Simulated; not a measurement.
**What do other settings change for random alloy of the diamond Si-Ge line, x = 0.75 (64 atoms)?**

The cell holds 64 atoms: 16 Si and 48 Ge. Cell: a = 11.374 Å, b = 11.374 Å, c = 11.374 Å, α = 90.0°, β = 90.0°, γ = 90.0°. It derives from Si (diamond Si-Ge) and Ge, repeated 2×2×2. Diamond Si-Ge: 64 atoms, 48 of 64 Si sites given to Ge at random, cell and internal coordinates interpolated linearly between the end members (Vegard's rule); not relaxed, displaced by a Gaussian of 0.02 Å. Lattice constants are starting values near those of PBE.

Geometry: as built.

Reference run: Kohn-Sham DFT, PBE, PAW (set soft_2), plane waves, cutoff 420 eV, Γ point, fixed occupations.

```
r.m.s. force component                           : 0.3365 eV/Å
pressure                                         : -0.1738 GPa
gap (highest filled to lowest empty level) : 0.1585 eV
SCF cycles                                       : 9
time                                             : 17 s on 4 threads of INTEL XEON PLATINUM 8581C at 2.10GHz (Emerald Rapids), shared host
```

In doubt: the hybrid run may have settled on a false gap or state (in some of the runs), so the values of those runs are not to be relied on.

Q: Estimate how much each variant changes the results, and its time and memory.
- functional HSE06
- functional r2SCAN (500 eV)
- functional PBE0
- functional PBEsol

Each row is set against the plane-wave reference (Kohn-Sham DFT, PBE, PAW (set soft_2), plane waves; r.m.s. force component 0.337 eV/Å). Times are for 4 threads of INTEL XEON PLATINUM 8581C at 2.10GHz (Emerald Rapids), shared host. The reference's time includes grids, which some other runs skip.

```csv
run,"Δ force, r.m.s. (meV/Å)",share of r.m.s. force (%),Δ pressure (GPa),Δ gap (eV),cycles,time,host memory (GiB)
reference,-,-,-,-,9,17 s,2.1
functional HSE06,21.1,6.28,-2.24,0.759,27,5.6 min,4.9
functional r2SCAN (500 eV),22.3,6.64,-2.55,0.318,10,42 s,4.5
functional PBE0,22.8,6.79,-2.47,1.42,29,6.5 min,4.9
functional PBEsol,26.2,7.77,-2.58,-0.0652,9,17 s,2.1
```

Among the changes of functional, dispersion, potentials or spin set against this reference that can be judged, functional PBEsol moves the forces most, by 26 meV/Å r.m.s. (7.8 %). Left aside, for changing more than the model or being in doubt: functional HSE06 (21 meV/Å) and functional PBE0 (23 meV/Å). 

[Logs are printed without paths, hosts, clocks, repeated set-up lines and the standing remarks that a program may print on its own settings, such as how far it seeks lower states.]

[Hosts, paths, dates, database ids (printed as entryN), source tags and the programs' standing remarks are cut or masked in the printed files.]
